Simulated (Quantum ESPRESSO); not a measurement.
# GaN (6H polytype, cell built by hand): band edges, effective masses and transport, part 3 of 7

Aim: where do the bands of GaN (6H polytype, cell built by hand) have their extrema, how heavy are electrons and holes, and what Seebeck coefficient follows?

Quantum ESPRESSO 7.5; DFT PBEsol, scalar-relativistic, plane waves, GBRV ultrasoft pseudopotentials.

So far, gap on the ground-state mesh (eV): step 2 (a first look on a coarse mesh) 1.72; step 3 (relaxing the structure) 1.79. The relaxed cell has a = 3.180, c = 15.566 Å (conventional setting).

## (4) Ground state

The self-consistent density of the unstrained cell, on which its band runs build.

File scf.in:

```
&CONTROL
  calculation = 'scf'
  prefix      = 'x'
  outdir      = './tmp'
  pseudo_dir  = './pseudo'
  tprnfor     = .true.
  tstress     = .true.
/
&SYSTEM
  ibrav       = 0
  nat         = 12
  ntyp        = 2
  ecutwfc     = 45.0
  ecutrho     = 270.0
  occupations = 'fixed'
  nbnd        = 74
/
&ELECTRONS
  conv_thr         = 1.0d-12
  mixing_beta      = 0.7
  electron_maxstep = 100
/
ATOMIC_SPECIES
 Ga     69.7230  Ga.upf
 N      14.0070  N.upf
CELL_PARAMETERS angstrom
     3.179582543    0.000000000    0.000000000
    -1.589791271    2.753599255    0.000000000
     0.000000000    0.000000000   15.565945956
ATOMIC_POSITIONS crystal
 Ga     0.000000000   0.000000000   0.000030926
 Ga     0.333333333   0.666666667   0.166502465
 Ga     0.666666667   0.333333333   0.333215335
 Ga     0.000000000   0.000000000   0.500030926
 Ga     0.666666667   0.333333333   0.666502465
 Ga     0.333333333   0.666666667   0.833215335
 N      0.000000000   0.000000000   0.125142728
 N      0.333333333   0.666666667   0.291707624
 N      0.666666667   0.333333333   0.458400921
 N      0.000000000   0.000000000   0.625142728
 N      0.666666667   0.333333333   0.791707624
 N      0.333333333   0.666666667   0.958400921
K_POINTS automatic
 9 9 2 0 0 0
```

Started as:

```sh
$ OMP_NUM_THREADS=1 mpirun -n 4 pw.x -nk 4 -in scf.in > scf.out
```

The program printed:

```text
[banner, memory and clock lines left out]
Program PWSCF v.7.5

     Message from routine setup:
     using ibrav=0 with symmetry is DISCOURAGED, use correct ibrav instead

     G-vector sticks info

     bravais-lattice index     =            0
     lattice parameter (alat)  =       6.0085  a.u.
     unit-cell volume          =     919.6932 (a.u.)^3
     number of atoms/cell      =           12
     number of atomic types    =            2
     number of electrons       =       144.00
     number of Kohn-Sham states=           74
     kinetic-energy cutoff     =      45.0000  Ry
     charge density cutoff     =     270.0000  Ry
     scf convergence threshold =      1.0E-12
     mixing beta               =       0.7000
     number of iterations used =            8  plain     mixing
     Exchange-correlation= SLA  PW   PSX  PSC
                           (   1   4  10   8   0   0   0)

     celldm(1)=   6.008540  celldm(2)=   0.000000  celldm(3)=   0.000000
     celldm(4)=   0.000000  celldm(5)=   0.000000  celldm(6)=   0.000000

     crystal axes: (cart. coord. in units of alat)
               a(1) = (   1.000000   0.000000   0.000000 )
               a(2) = (  -0.500000   0.866025   0.000000 )
               a(3) = (   0.000000   0.000000   4.895594 )

     reciprocal axes: (cart. coord. in units 2 pi/alat)
               b(1) = (  1.000000  0.577350 -0.000000 )
               b(2) = (  0.000000  1.154701  0.000000 )
               b(3) = (  0.000000 -0.000000  0.204265 )

     PseudoPot. # 1 for Ga read from file:
     ./pseudo/Ga.upf
     Pseudo is Ultrasoft + core correction, Zval = 19.0
     Using radial grid of  871 points,  6 beta functions with:
                l(1) =   0
                l(2) =   0
                l(3) =   1
                l(4) =   1
                l(5) =   2
                l(6) =   2
     Q(r) pseudized with  8 coefficients,  rinner =    1.250   1.250   1.250
                                                       1.250   1.250

     PseudoPot. # 2 for N  read from file:
     ./pseudo/N.upf
     Pseudo is Ultrasoft + core correction, Zval =  5.0
     Using radial grid of  729 points,  4 beta functions with:
                l(1) =   0
                l(2) =   0
                l(3) =   1
                l(4) =   1
     Q(r) pseudized with  8 coefficients,  rinner =    0.900   0.900   0.900

     atomic species   valence    mass     pseudopotential
     Ga               19.00    69.72300     Ga( 1.00)
     N                 5.00    14.00700     N ( 1.00)

     12 Sym. Ops. (no inversion) found ( 6 have fractional translation)

   Cartesian axes

     site n.     atom                  positions (alat units)
         1        Ga     tau(   1) = (   0.0000000   0.0000000   0.0001514  )
         2        Ga     tau(   2) = (  -0.0000000   0.5773503   0.8151285  )
         3        Ga     tau(   3) = (   0.5000000   0.2886751   1.6312871  )
         4        Ga     tau(   4) = (   0.0000000   0.0000000   2.4479485  )
         5        Ga     tau(   5) = (   0.5000000   0.2886751   3.2629256  )
         6        Ga     tau(   6) = (  -0.0000000   0.5773503   4.0790842  )
         7        N      tau(   7) = (   0.0000000   0.0000000   0.6126480  )
         8        N      tau(   8) = (  -0.0000000   0.5773503   1.4280822  )
         9        N      tau(   9) = (   0.5000000   0.2886751   2.2441449  )
        10        N      tau(  10) = (   0.0000000   0.0000000   3.0604451  )
        11        N      tau(  11) = (   0.5000000   0.2886751   3.8758793  )
        12        N      tau(  12) = (  -0.0000000   0.5773503   4.6919420  )

     number of k points=    24
                       cart. coord. in units 2pi/alat
        k(    1) = (   0.0000000   0.0000000   0.0000000), wk =   0.0123457
        k(    2) = (   0.0000000   0.0000000  -0.1021326), wk =   0.0123457
        k(    3) = (   0.0000000   0.1283001   0.0000000), wk =   0.0740741
        k(    4) = (   0.0000000   0.1283001  -0.1021326), wk =   0.0740741
        k(    5) = (   0.0000000   0.2566001   0.0000000), wk =   0.0740741
        k(    6) = (   0.0000000   0.2566001  -0.1021326), wk =   0.0740741
        k(    7) = (   0.0000000   0.3849002   0.0000000), wk =   0.0740741
        k(    8) = (   0.0000000   0.3849002  -0.1021326), wk =   0.0740741
        k(    9) = (   0.0000000   0.5132002   0.0000000), wk =   0.0740741
        k(   10) = (   0.0000000   0.5132002  -0.1021326), wk =   0.0740741
        k(   11) = (   0.1111111   0.1924501   0.0000000), wk =   0.0740741
        k(   12) = (   0.1111111   0.1924501  -0.1021326), wk =   0.0740741
        k(   13) = (   0.1111111   0.3207501   0.0000000), wk =   0.1481481
        k(   14) = (   0.1111111   0.3207501  -0.1021326), wk =   0.1481481
        k(   15) = (   0.1111111   0.4490502   0.0000000), wk =   0.1481481
        k(   16) = (   0.1111111   0.4490502  -0.1021326), wk =   0.1481481
        k(   17) = (   0.1111111   0.5773503   0.0000000), wk =   0.0740741
        k(   18) = (   0.1111111   0.5773503  -0.1021326), wk =   0.0740741
        k(   19) = (   0.2222222   0.3849002   0.0000000), wk =   0.0740741
        k(   20) = (   0.2222222   0.3849002  -0.1021326), wk =   0.0740741
        k(   21) = (   0.2222222   0.5132002   0.0000000), wk =   0.1481481
        k(   22) = (   0.2222222   0.5132002  -0.1021326), wk =   0.1481481
        k(   23) = (   0.3333333   0.5773503   0.0000000), wk =   0.0246914
        k(   24) = (   0.3333333   0.5773503  -0.1021326), wk =   0.0246914

     Dense  grid:    69033 G-vectors     FFT dimensions: (  32,  32, 160)

     Smooth grid:    37439 G-vectors     FFT dimensions: (  25,  25, 128)

     Check: negative core charge=   -0.000001

     Initial potential from superposition of free atoms

     starting charge     137.9999, renormalised to     144.0000
     Starting wfcs are   96 randomized atomic wfcs

     per-process dynamical memory:    94.6 Mb

     Self-consistent Calculation

     iteration #  1     ecut=    45.00 Ry     beta= 0.70
     Davidson diagonalization with overlap
     ethr =  1.00E-02,  avg # of iterations =  2.7

     total energy              =   -2592.85466089 Ry
     estimated scf accuracy    <      30.27976733 Ry

     iteration #  2     ecut=    45.00 Ry     beta= 0.70
     Davidson diagonalization with overlap
     ethr =  1.00E-02,  avg # of iterations =  3.0

     total energy              =   -2606.86093533 Ry
     estimated scf accuracy    <      28.97353799 Ry

     iteration #  3     ecut=    45.00 Ry     beta= 0.70
     Davidson diagonalization with overlap
     ethr =  1.00E-02,  avg # of iterations =  2.5

[...]
Davidson diagonalization with overlap
     ethr =  1.78E-08,  avg # of iterations =  3.8

     total energy              =   -2611.01567070 Ry
     estimated scf accuracy    <       0.00000378 Ry

     iteration # 11     ecut=    45.00 Ry     beta= 0.70
     Davidson diagonalization with overlap
     ethr =  2.63E-09,  avg # of iterations =  3.0

     total energy              =   -2611.01567114 Ry
     estimated scf accuracy    <       0.00000053 Ry

     iteration # 12     ecut=    45.00 Ry     beta= 0.70
     Davidson diagonalization with overlap
     ethr =  3.67E-10,  avg # of iterations =  3.0

     total energy              =   -2611.01567122 Ry
     estimated scf accuracy    <       0.00000005 Ry

     iteration # 13     ecut=    45.00 Ry     beta= 0.70
     Davidson diagonalization with overlap
     ethr =  3.29E-11,  avg # of iterations =  3.6

     total energy              =   -2611.01567123 Ry
     estimated scf accuracy    <          7.1E-10 Ry

     iteration # 14     ecut=    45.00 Ry     beta= 0.70
     Davidson diagonalization with overlap
     ethr =  4.92E-13,  avg # of iterations =  5.8

     total energy              =   -2611.01567123 Ry
     estimated scf accuracy    <          8.8E-11 Ry

     iteration # 15     ecut=    45.00 Ry     beta= 0.70
     Davidson diagonalization with overlap
     ethr =  1.00E-13,  avg # of iterations =  2.2

     total energy              =   -2611.01567123 Ry
     estimated scf accuracy    <          9.6E-12 Ry

     iteration # 16     ecut=    45.00 Ry     beta= 0.70
     Davidson diagonalization with overlap
     ethr =  1.00E-13,  avg # of iterations =  1.0

     End of self-consistent calculation

          k = 0.0000 0.0000 0.0000 (  4647 PWs)   bands (ev):

   -81.6928 -81.6928 -81.6923 -81.6923 -81.6920 -81.6914 -81.6783 -81.6781
   -81.6757 -81.6757 -81.6757 -81.6757 -81.6502 -81.6500 -81.6482 -81.6482
   -81.6481 -81.6481  -5.1787  -4.8886  -4.8660  -4.3804  -4.3628  -4.2095
    -2.5924  -2.5897  -2.5897  -2.5776  -2.5776  -2.5454  -2.5454  -2.5338
    -2.5338  -2.5038  -2.5038  -2.5027  -2.5027  -2.4833  -2.4639  -2.2845
    -2.2845  -2.2780  -2.2780  -2.2527  -2.2527  -2.2495  -2.2495  -2.2143
    -2.2143  -2.2041  -2.2041  -1.8201  -1.7980  -0.9885   3.6600   5.3921
     5.4133   8.5089   8.5355   9.8160   9.8160  10.0306  10.0306  10.0652
    10.0652  10.5398  10.5398  10.5609  10.5609  10.8105  10.8265  10.8265
    12.6122  14.1578

          k = 0.0000 0.0000-0.1021 (  4694 PWs)   bands (ev):

   -81.6927 -81.6927 -81.6927 -81.6927 -81.6920 -81.6920 -81.6785 -81.6785
   -81.6758 -81.6758 -81.6758 -81.6758 -81.6504 -81.6504 -81.6483 -81.6483
   -81.6483 -81.6483  -5.0970  -5.0970  -4.5998  -4.5998  -4.2461  -4.2461
    -2.5845  -2.5845  -2.5845  -2.5845  -2.5688  -2.5688  -2.5386  -2.5386
    -2.5386  -2.5386  -2.5034  -2.5034  -2.5034  -2.5034  -2.2812  -2.2812
    -2.2812  -2.2812  -2.2517  -2.2517  -2.2517  -2.2517  -2.2403  -2.2403
    -2.2087  -2.2087  -2.2087  -2.2087  -1.2703  -1.2703   4.1740   4.1740
[...]
13.2782  13.2782

          k = 0.0000 0.1283 0.0000 (  4729 PWs)   bands (ev):

[...]
13.5272  14.6622

          k = 0.0000 0.1283-0.1021 (  4714 PWs)   bands (ev):

[...]
13.9286  13.9286

          k = 0.0000 0.2566 0.0000 (  4723 PWs)   bands (ev):

[...]
14.7035  15.2628

          k = 0.0000 0.2566-0.1021 (  4730 PWs)   bands (ev):

[...]
14.8869  14.8869

          k = 0.0000 0.3849 0.0000 (  4693 PWs)   bands (ev):

[...]
15.0254  15.1254

          k = 0.0000 0.3849-0.1021 (  4696 PWs)   bands (ev):

[...]
15.2007  15.2007

          k = 0.0000 0.5132 0.0000 (  4677 PWs)   bands (ev):

[...]
14.5536  14.8699

          k = 0.0000 0.5132-0.1021 (  4676 PWs)   bands (ev):

[...]
14.6121  14.6121

          k = 0.1111 0.1925 0.0000 (  4715 PWs)   bands (ev):

[...]
14.4979  15.2412

          k = 0.1111 0.1925-0.1021 (  4726 PWs)   bands (ev):

[...]
14.7150  14.7150

          k = 0.1111 0.3208 0.0000 (  4700 PWs)   bands (ev):

[...]
15.5152  15.6133

          k = 0.1111 0.3208-0.1021 (  4694 PWs)   bands (ev):

[...]
15.5990  15.5990

          k = 0.1111 0.4491 0.0000 (  4681 PWs)   bands (ev):

[...]
15.2072  15.5308

          k = 0.1111 0.4491-0.1021 (  4680 PWs)   bands (ev):

[...]
15.3386  15.3386

          k = 0.1111 0.5774 0.0000 (  4678 PWs)   bands (ev):

[...]
14.9293  15.3639

          k = 0.1111 0.5774-0.1021 (  4672 PWs)   bands (ev):

[...]
15.0364  15.0364

          k = 0.2222 0.3849 0.0000 (  4686 PWs)   bands (ev):

[...]
16.2201  16.4020

          k = 0.2222 0.3849-0.1021 (  4670 PWs)   bands (ev):

[...]
16.2288  16.2288

          k = 0.2222 0.5132 0.0000 (  4663 PWs)   bands (ev):

[...]
15.8031  16.2348

          k = 0.2222 0.5132-0.1021 (  4654 PWs)   bands (ev):

[...]
16.0122  16.0122

          k = 0.3333 0.5774 0.0000 (  4692 PWs)   bands (ev):

[...]
16.3498  16.3498

          k = 0.3333 0.5774-0.1021 (  4674 PWs)   bands (ev):

[...]
-81.6767 -81.6767 -81.6766 -81.6766 -81.6502 -81.6502 -81.6491 -81.6491
   -81.6490 -81.6490  -4.0839  -4.0839  -4.0473  -4.0473  -4.0434  -4.0434
    -2.5225  -2.5225  -2.4767  -2.4767  -2.4369  -2.4369  -2.3874  -2.3874
    -2.3757  -2.3757  -2.3717  -2.3717  -2.3172  -2.3172  -2.2972  -2.2972
    -2.2877  -2.2877  -2.2604  -2.2604  -2.2324  -2.2324  -2.2313  -2.2313
    -0.5279  -0.5279  -0.4926  -0.4926  -0.4797  -0.4797   4.6752   4.6752
     4.7614   4.7614   5.0375   5.0375   6.1552   6.1552   6.6999   6.6999
     7.1497   7.1497   8.4188   8.4188   8.7248   8.7248   8.9544   8.9544
    16.4662  16.4662

     highest occupied, lowest unoccupied level (ev):    10.8265   12.6122

!    total energy              =   -2611.01567123 Ry
     estimated scf accuracy    <          4.9E-13 Ry

     The total energy is the sum of the following terms:
     one-electron contribution =   -2017.84990999 Ry
     hartree contribution      =    1084.85412286 Ry
     xc contribution           =    -320.85822211 Ry
     ewald contribution        =   -1357.16166200 Ry

     convergence has been achieved in  16 iterations

     Forces acting on atoms (cartesian axes, Ry/au):

     atom    1 type  1   force =     0.00000000    0.00000000   -0.00000654
     atom    2 type  1   force =     0.00000000   -0.00000000    0.00001056
     atom    3 type  1   force =     0.00000000    0.00000000    0.00000428
     atom    4 type  1   force =     0.00000000    0.00000000   -0.00000654
     atom    5 type  1   force =     0.00000000    0.00000000    0.00001056
     atom    6 type  1   force =     0.00000000   -0.00000000    0.00000428
     atom    7 type  2   force =     0.00000000    0.00000000   -0.00000337
     atom    8 type  2   force =     0.00000000   -0.00000000   -0.00001356
     atom    9 type  2   force =     0.00000000    0.00000000    0.00000863
     atom   10 type  2   force =    -0.00000000   -0.00000000   -0.00000337
     atom   11 type  2   force =     0.00000000    0.00000000   -0.00001356
     atom   12 type  2   force =     0.00000000    0.00000000    0.00000863

     Total force =     0.000030     Total SCF correction =     0.000001

     Computing stress (Cartesian axis) and pressure

          total   stress  (Ry/bohr**3)                   (kbar)     P=       -0.21
  -0.00000145   0.00000000   0.00000000           -0.21        0.00        0.00
   0.00000000  -0.00000145   0.00000000            0.00       -0.21        0.00
   0.00000000   0.00000000  -0.00000147            0.00        0.00       -0.22

     XML data file, charge density, pseudopotentials, collected wavefunctions
```

Elapsed: 84 s, on 4 MPI ranks of Arm Neoverse V1, shared host; peak memory 0.19 GiB.

At this level the gap is 1.79 eV on the k-mesh of the self-consistent run, which can miss the band edges.

[end of part 3 of 7]

[Launcher and loader lines and one remark on files are left out of these logs.]

[Logs are printed without paths, hosts, clocks, repeated set-up lines and the standing remarks that a program may print on its own settings, such as how far it seeks lower states.]

[Hosts, paths, dates, database ids (printed as entryN), source tags and the programs' standing remarks are cut or masked in the printed files.]
